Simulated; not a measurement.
## Random alloy of the diamond Si-Ge line, x = 0.25 (64 atoms): from LDA to hybrid functionals

Aim: see how levels and forces of random alloy of the diamond Si-Ge line, x = 0.25 (64 atoms) change from semilocal to hybrid functionals, and at what cost.

Main program and level: unnamed code; Kohn-Sham DFT, PBE, PAW (set soft_2), plane waves.

Report form: the programs' logs are mostly left out.

## Step 1: The starting structure

The cell holds 64 atoms: 48 Si and 16 Ge. Its edges and angles: a = 11.084 Å, b = 11.084 Å, c = 11.084 Å, α = 90.0°, β = 90.0°, γ = 90.0°. It derives from Si (diamond Si-Ge) and Ge, repeated 2×2×2. Diamond Si-Ge: 64 atoms, 16 of 64 Si sites given to Ge at random, cell and internal coordinates interpolated linearly between the end members (Vegard's rule); not relaxed, displaced by a Gaussian of 0.02 Å. Lattice constants are starting values near those of PBE.

Limits known from the start: The host structure and its lattice constant were typed by rule, without a check against the phase diagram. The Brillouin zone is sampled at Γ only, in a cell whose shortest periodic width is 11 Å.

## Step 2: Plane-wave single point

This run is the reference for what follows, at a cutoff of 420 eV.

Contents of input.yaml:

```yaml
crystal:
  lattice:
    - [11.0835, 0.0, 0.0]
    - [0.0, 11.0835, 0.0]
    - [0.0, 0.0, 11.0835]
  atoms:
    - { symbol: Si, position: [0.00293, 0.9989, 0.99905] }
    - { symbol: Si, position: [0.12306, 0.12656, 0.12085] }
    - { symbol: Si, position: [0.00315, 0.24863, 0.25058] }
    - { symbol: Si, position: [0.12455, 0.37764, 0.37128] }
    - { symbol: Ge, position: [0.24942, 0.99931, 0.25205] }
    - { symbol: Si, position: [0.37302, 0.12469, 0.37342] }
    - { symbol: Si, position: [0.25008, 0.25105, 0.99801] }
    - { symbol: Si, position: [0.37707, 0.37663, 0.12591] }
[... 52 atom lines left out ...]
    - { symbol: Si, position: [0.7477, 0.50057, 0.75091] }
    - { symbol: Ge, position: [0.87733, 0.6248, 0.87389] }
    - { symbol: Si, position: [0.75102, 0.75043, 0.50051] }
    - { symbol: Si, position: [0.87487, 0.87709, 0.62567] }
kpoints:
  mp_grid: { grid: [1, 1, 1] }
hamiltonian:
  xc: pbe
scf:
  occupations: { method: fermi_dirac, width: 0.025 }
output:
  forces: true
  stress: true
  populations: true
  dos:
    method: { smearing: { sigma: 0.08 } }
    de: 0.1
    projected: { site_lists: { Ge: [Ge], Si: [Si] } }
  eigenvalues: true
  write_density: true
  write_potential: true
  volumetric_format: npy
```

Started as:

```console
$ dft run input.yaml --threads 4 --pin off --max-ram 15872MiB --backend cpu --events-out ev --progress --plain --runs-dir out
```

The job ended after 15 s (4 threads of Intel Xeon Platinum 8259CL at 2.50GHz (Skylake/Cascade Lake), shared host; peak memory 1.4 GiB; 43 s of CPU time).

Read from the output:

```yaml
free_energy: -99229.8860 eV
free_energy_per_atom: -1550.4670 eV/atom
scf_cycles: 8
pressure: 0.3067 GPa
r_m_s_force_component: 0.3636 eV/Å
longest_force: 1.023 eV/Å
fermi_energy: 6.969 eV
spacing_of_highest_filled_and_lowest_empty_level: 0.6453 eV
spilling_of_the_projection: 0.004881
```

The r.m.s. force component of 0.36 eV/Å and the pressure of 0.31 GPa set the scale for the differences below.

## Step 3: Functional HSE06

HSE06 mixes in a quarter of exact exchange at short range, which counters self-interaction, at a higher cost.

This step: Kohn-Sham DFT, HSE06, PAW (set soft_2), plane waves.

input.yaml: that of step 2 with these lines changed.

```diff
@@ -10,3 +10,3 @@
 hamiltonian:
-  xc: pbe
+  xc: hse06
 scf:
@@ -22,4 +22 @@
   eigenvalues: true
-  write_density: true
-  write_potential: true
-  volumetric_format: npy
```

Run time: 2.7 min. Hardware: 4 threads; peak memory 3.4 GiB.

The program notes that the exchange threshold is loose for the stress and the SCF threshold is loose for the stress.

Forces differ from the reference by 23 meV/Å r.m.s., 6.2 % of their size; the pressure by -1.8 GPa and the gap by +0.61 eV. It took 2.7 min and 20 cycles; the reference's time can't be set against it, since the two runs asked for unlike analyses.

The run gave:

```yaml
free_energy: -99267.7930 eV
free_energy_per_atom: -1551.0593 eV/atom
scf_cycles: 20
pressure: -1.536 GPa
r_m_s_force_component: 0.3719 eV/Å
longest_force: 1.063 eV/Å
fermi_energy: 6.905 eV
spacing_of_highest_filled_and_lowest_empty_level: 1.252 eV
spilling_of_the_projection: 0.005163
```

Length of the force by element:

```csv
element,coordination,atoms,mean length of the force (eV/Å),spread,least,most
Ge,all,16,0.514,0.206,0.188,0.871
Si,all,48,0.627,0.239,0.170,1.06
```

Löwdin charges by element (they lack the spilled electrons, 0.034 e an atom on average):

```
element  coordination  atoms  mean charge (e)  spread    least     most
     Ge           all     16          -0.0267  0.0177  -0.0483  -8.0e-4
     Si           all     48           0.0536  0.0179   0.0279    0.101
```

Charge against the make-up of the first shell:

| Ge neighbours of Ge | atoms | mean charge (e) |
| --- | --- | --- |
| 0 | 7 | -0.045 |
| 1 | 4 | -0.023 |
| 2 | 5 | -0.004 |

States in the cell by windows of 1 eV, zero at the Fermi level; the larger projections on atomic orbitals stand beside the total:

```csv
from (eV),to (eV),total,Si p,Ge p,Si s,Ge s
-14,-13,3.5,0.4,0.1,1.5,1.4
-13,-12,13.9,2.7,1.0,6.0,4.1
-12,-11,28.3,5.7,2.0,15.7,4.7
-11,-10,0.0,0.0,0.0,0.0,0.0
-10,-9,34.7,9.8,3.4,16.1,5.1
-9,-8,9.3,4.6,1.5,2.7,0.4
-8,-7,3.4,1.4,0.4,0.9,0.7
-7,-6,20.6,8.3,2.9,7.7,1.6
-6,-5,0.0,0.0,0.0,0.0,0.0
-5,-4,60.0,39.4,13.0,5.5,1.5
-4,-3,12.0,9.0,2.9,0.0,0.0
-3,-2,50.0,37.6,11.8,0.0,0.0
-2,-1,14.0,9.8,4.0,0.0,0.0
-1,0,6.0,4.2,1.6,0.0,0.0
0,1,13.9,5.9,1.5,3.0,1.4
1,2,18.1,7.4,2.2,5.7,1.7
2,3,32.1,16.4,4.7,5.6,1.7
3,4,27.9,12.2,3.8,2.4,0.8
```

The curve was stored every 0.100 eV, coarse against its broadening of 0.08 eV, so these counts are rough.

The stored curve holds about 256 of the 416 electrons; the rest, give or take the few that broadening carries across the Fermi level, lie in deeper levels below its range.

The levels nearest the highest filled one (over half full), pooled over k-points and spins:

| level less the highest filled one (eV) | occupation |
| --- | --- |
| -1.34 | 2 |
| -1.33 | 2 |
| -1.30 | 2 |
| -0.0709 | 2 |
| -0.0676 | 2 |
| 0 | 2 |
| 1.25 | 0 |
| 1.27 | 0 |
| 1.29 | 0 |
| 1.31 | 0 |
| 1.34 | 0 |
| 1.36 | 0 |

## Step 4: Functional r2SCAN (500 eV)

The meta-GGA r2SCAN uses the kinetic energy density as well as the density and its gradient. Besides, the cutoff goes from 420 to 500 eV.

This step: Kohn-Sham DFT, r2SCAN, PAW (set soft_2), plane waves.

input.yaml: that of step 3 with these lines changed.

```diff
@@ -10,3 +10,3 @@
 hamiltonian:
-  xc: hse06
+  xc: r2scan
 scf:
```

Run time: 33 s. Hardware: 4 threads; peak memory 3.2 GiB; 1.9 min of CPU time.

Forces differ from the reference by 29 meV/Å r.m.s., 7.9 % of their size; the pressure by -1.8 GPa and the gap by +0.20 eV. It took 33 s and 8 cycles; the reference's time can't be set against it, since the two runs asked for unlike analyses.

## Step 5: Functional LDA

LDA has no gradient correction and tends to overbind.

This step: Kohn-Sham DFT, LDA, PAW (set soft_2), plane waves.

input.yaml: that of step 4 with these lines changed.

```diff
@@ -10,3 +10,3 @@
 hamiltonian:
-  xc: r2scan
+  xc: lda
 scf:
```

Run time: 9.4 s. Hardware: 4 threads; peak memory 1.3 GiB; 33 s of CPU time.

Forces differ from the reference by 49 meV/Å r.m.s., 13 % of their size; the pressure by -3.8 GPa and the gap by -0.12 eV.

## Step 6: Functional HSE06, support functions

HSE06 mixes in a quarter of exact exchange at short range, which counters self-interaction, at a higher cost. Besides, the basis becomes support functions.

This step: Kohn-Sham DFT, HSE06, PAW (set soft_2), localised support functions (medium).

input.yaml, the sections that differ from step 5:

```yaml
hamiltonian:
  xc: hse06
scf:
  occupations: { method: fermi_dirac, width: 0.025 }
  eigensolver: { kind: { support_functions: { accuracy: medium } } }
  max_iter: 150
output:
  forces: true
  stress: true
  populations: true
  dos:
    method: { smearing: { sigma: 0.08 } }
    de: 0.1
    projected: { site_lists: { Ge: [Ge], Si: [Si] } }
# crystal, kpoints: as in step 5
```

Wall time 13 min (4 threads); peak memory 9.9 GiB.

The program notes that the band table was not solved further than the SCF left it and it switched symmetry off.

Keys that differ from the reference: hamiltonian.xc = "hse06", support_functions.accuracy = "medium" and scf.max_iter = 150.

Forces differ from the reference by 23 meV/Å r.m.s., 6.2 % of their size; the pressure by -1.8 GPa and the gap by +0.61 eV. It took 13 min and 11 cycles; the reference's time can't be set against it, since the two runs asked for unlike analyses. The two runs also began from different starting densities, which bears on cycles and time. Against plane waves with the same functional the forces differ by 0.28 meV/Å r.m.s.

## Step 7: Functional PBE0

PBE0 mixes in a quarter of exact exchange at all ranges.

This step: Kohn-Sham DFT, PBE0, PAW (set soft_2), plane waves.

input.yaml, the sections that differ from step 6:

```yaml
hamiltonian:
  xc: pbe0
scf:
  occupations: { method: fermi_dirac, width: 0.025 }
output:
  forces: true
  stress: true
  populations: true
  dos:
    method: { smearing: { sigma: 0.08 } }
    de: 0.1
    projected: { site_lists: { Ge: [Ge], Si: [Si] } }
  eigenvalues: true
# crystal, kpoints: as in step 6
```

It took 3 min on 4 threads; peak memory 3.4 GiB.

Forces differ from the reference by 24 meV/Å r.m.s., 6.7 % of their size; the pressure by -2.0 GPa and the gap by +1.3 eV. It took 3 min and 23 cycles; the reference's time can't be set against it, since the two runs asked for unlike analyses.

## Step 8: Functional PBEsol

PBEsol restores the gradient expansion of exchange for slowly varying densities and usually gives shorter bonds in solids than PBE.

This step: Kohn-Sham DFT, PBEsol, PAW (set soft_2), plane waves.

input.yaml: that of step 7 with these lines changed.

```diff
@@ -10,3 +10,3 @@
 hamiltonian:
-  xc: pbe0
+  xc: pbesol
 scf:
```

Wall time 11 s (4 threads); peak memory 1.5 GiB; 39 s of CPU time.

Forces differ from the reference by 31 meV/Å r.m.s., 8.4 % of their size; the pressure by -2.1 GPa and the gap by -0.11 eV.

## Step 9: Functional B3LYP

B3LYP mixes in a fifth of exact exchange at all ranges, with LYP correlation.

This step: Kohn-Sham DFT, B3LYP, PAW (set soft_2), plane waves.

input.yaml: that of step 8 with these lines changed.

```diff
@@ -10,3 +10,3 @@
 hamiltonian:
-  xc: pbesol
+  xc: b3lyp
 scf:
```

Wall time 3.1 min (4 threads); peak memory 3.4 GiB.

Forces differ from the reference by 22 meV/Å r.m.s., 5.9 % of their size; the pressure by +0.59 GPa and the gap by +1.2 eV. It took 3.1 min and 20 cycles; the reference's time can't be set against it, since the two runs asked for unlike analyses.

## Step 10: Another try, on a changed input

A doubtful change is made on purpose, to see how the program answers.

This step: Kohn-Sham DFT, PBE, PAW (set soft_2), localised support functions (medium).

input.yaml, the sections that differ from step 9:

```yaml
hamiltonian:
  xc: pbe
scf:
  occupations: { method: fermi_dirac, width: 0.025 }
  eigensolver: { kind: { support_functions: { accuracy: medium, spacing: 0.45 } } }
  max_iter: 100
output:
  forces: true
# crystal, kpoints: as in step 9
```

It took 43 s on 4 threads; peak memory 1.7 GiB; 2.7 min of CPU time.

The program notes that the forces don't sum to zero within tolerance and the grid leaves an egg-box force.

The SCF closed, but on a changed input, so its numbers are not taken as the system's.

The fault in the input: a grid far too coarse (support_functions.accuracy = "medium" and support_functions.spacing = 0.45). The fix is to leave the spacing at the level's default.

Against the plane-wave single point:

- r.m.s. difference of force components: 203.5 meV/Å
- longest difference of force vectors: 976.2 meV/Å
- force difference over r.m.s. force: 55.96 %
- energy difference: 153.9 meV/atom
- gap difference: -0.0035 eV

## Step 11: What each setting buys

Each row is set against the plane-wave reference (Kohn-Sham DFT, PBE, PAW (set soft_2), plane waves; r.m.s. force component 0.364 eV/Å). Times are for 4 threads of Intel Xeon Platinum 8259CL at 2.50GHz (Skylake/Cascade Lake), shared host. The reference's time includes grids, which some other runs skip.

```
                                run  Δ force, r.m.s. (meV/Å)  share of r.m.s. force (%)  Δ pressure (GPa)  Δ gap (eV)  cycles     time  host memory (GiB)
                          reference                        -                          -                 -           -       8     15 s                1.4
                   functional HSE06                     22.7                       6.23             -1.84       0.607      20  2.7 min                3.4
         functional r2SCAN (500 eV)                     28.7                       7.91             -1.84       0.197       8     33 s                3.2
                     functional LDA                     48.6                       13.4             -3.81      -0.117       8    9.4 s                1.3
functional HSE06, support functions                     22.6                       6.20             -1.84       0.607      11   13 min                9.9
                    functional PBE0                     24.5                       6.73             -2.04        1.29      23    3 min                3.4
                  functional PBEsol                     30.5                       8.40             -2.12      -0.114       8     11 s                1.5
                   functional B3LYP                     21.5                       5.91             0.593        1.23      20  3.1 min                3.4
```

## Step 12: The reference in detail

With the settings judged, the reference run is read for its physics.

Length of the force by element:

```csv
element,coordination,atoms,mean length of the force (eV/Å),spread,least,most
Ge,all,16,0.507,0.201,0.170,0.869
Si,all,48,0.614,0.231,0.170,1.02
```

Löwdin charges by element (they lack the spilled electrons, 0.032 e an atom on average):

```
element  coordination  atoms  mean charge (e)  spread    least    most
     Ge           all     16          -0.0312  0.0195  -0.0553  -0.002
     Si           all     48           0.0527  0.0196    0.024   0.104
```

Charge against the make-up of the first shell:

```csv
Ge neighbours of Ge,atoms,mean charge (e)
0,7,-0.051
1,4,-0.027
2,5,-0.006
```

States in the cell by windows of 0.5 eV, zero at the Fermi level; the larger projections on atomic orbitals stand beside the total:

```
from (eV)  to (eV)  total  Si p  Ge p  Si s  Ge s
      -10     -9.5    1.4   0.2   0.1   1.0   0.1
     -9.5       -9    0.0   0.0   0.0   0.0   0.0
       -9     -8.5    8.7   2.4   0.7   2.7   2.7
     -8.5       -8   25.3   7.0   2.5  13.3   2.4
       -8     -7.5    2.1   0.6   0.2   1.2   0.0
     -7.5       -7    7.9   4.1   1.4   2.0   0.3
       -7     -6.5    0.0   0.0   0.0   0.0   0.0
     -6.5       -6   15.4   5.9   2.1   5.2   2.0
       -6     -5.5    8.6   3.4   1.2   3.7   0.2
     -5.5     -4.5    0.0   0.0   0.0   0.0   0.0
     -4.5       -4   55.7  36.3  12.1   5.3   1.5
       -4     -3.5    4.3   2.9   0.8   0.5   0.1
     -3.5       -3   12.0   9.1   2.9   0.0   0.0
       -3     -2.5    0.0   0.0   0.0   0.0   0.0
     -2.5       -2   24.0  18.2   5.5   0.0   0.0
       -2     -1.5   39.2  28.9   9.9   0.0   0.0
     -1.5       -1    0.8   0.5   0.2   0.0   0.0
       -1     -0.5    0.3   0.2   0.1   0.0   0.0
     -0.5        0    5.7   4.0   1.6   0.0   0.0
        0      0.5   12.5   5.3   1.3   2.7   1.3
      0.5        1   19.5   8.2   2.3   6.0   1.8
        1      1.5    0.0   0.0   0.0   0.0   0.0
      1.5        2   21.4  10.3   2.6   4.5   1.6
        2      2.5   11.0   6.3   2.1   1.4   0.2
      2.5        3   17.9   7.0   2.0   2.3   0.7
```

The curve was stored every 0.10 eV, coarse against its broadening of 0.08 eV, so these counts are rough.

Between -25 and -10 eV lie 205 more states.

The levels nearest the highest filled one (over half full), pooled over k-points and spins:

| level less the highest filled one (eV) | occupation |
| --- | --- |
| -1.24 | 2 |
| -1.23 | 2 |
| -1.20 | 2 |
| -0.0635 | 2 |
| -0.0605 | 2 |
| 0 | 2 |
| 0.645 | 0 |
| 0.666 | 0 |
| 0.678 | 0 |
| 0.702 | 0 |
| 0.732 | 0 |
| 0.757 | 0 |

Electrostatic potential energy in the ac plane at fractional y = 0.000, with atoms of Si and Ge within 0.2 Å of it. With pseudopotentials it is smooth inside the atoms' cores, unlike the true potential.

Values in eV, 13 rows by 16 columns, each cell a mean:
```
-29  -2   8   9  10   9   4 -22 -28   0   9  10  10   9   5 -20
  6   7   7   6   6   7   8   7   6   7   7   7   7   8   8   7
 10   9   3 -19 -22  -1   8  10  10   9   4 -22 -27   0   9  10
 10   9   2 -24 -28  -3   9  10  10   9   3 -30 -36  -2   9  10
  8   8   7   4   3   7   8   8   8   8   7   4   3   7   8   8
-13   2   8   9   9   9   6 -11 -17   3   8   9   9   9   6  -8
-33  -6   8  10  10   9   3 -35 -42  -5   9  10  10   9   2 -26
 -5   5   8   9   9   8   7  -1  -4   6   8   9   9   9   7  -2
  9   8   6  -3  -5   5   8   9   9   9   7  -1  -3   6   8   9
 10   9   1 -27 -32  -5   9  10  10   9   2 -35 -42  -5   9  10
 10   9   6  -9 -12   3   9   9  10   9   5 -12 -18   2   8   9
  3   7   8   8   8   8   8   4   3   7   8   8   8   8   7   5
-37  -5   8  10  10   9   3 -29 -36  -3   9  10  10   9   4 -27
```
Columns run along a (11.1 Å; values clipped at the 3rd and 97th percentile), rows up along c (11.1 Å). Atoms in or near the plane, at fractional coordinates: Si at (0.00, 0.00), Ge at (0.25, 0.25), Ge at (0.00, 0.50), Ge at (0.25, 0.75), Si at (0.50, 0.00), Si at (0.75, 0.25), Si at (0.50, 0.50), Si at (0.75, 0.75).

(Part 1 of 2 ends here.)

[Logs are printed without paths, hosts, clocks, repeated set-up lines and the standing remarks that a program may print on its own settings, such as how far it seeks lower states.]

[Hosts, paths, dates, database ids (printed as entryN), source tags and the programs' standing remarks are cut or masked in the printed files.]
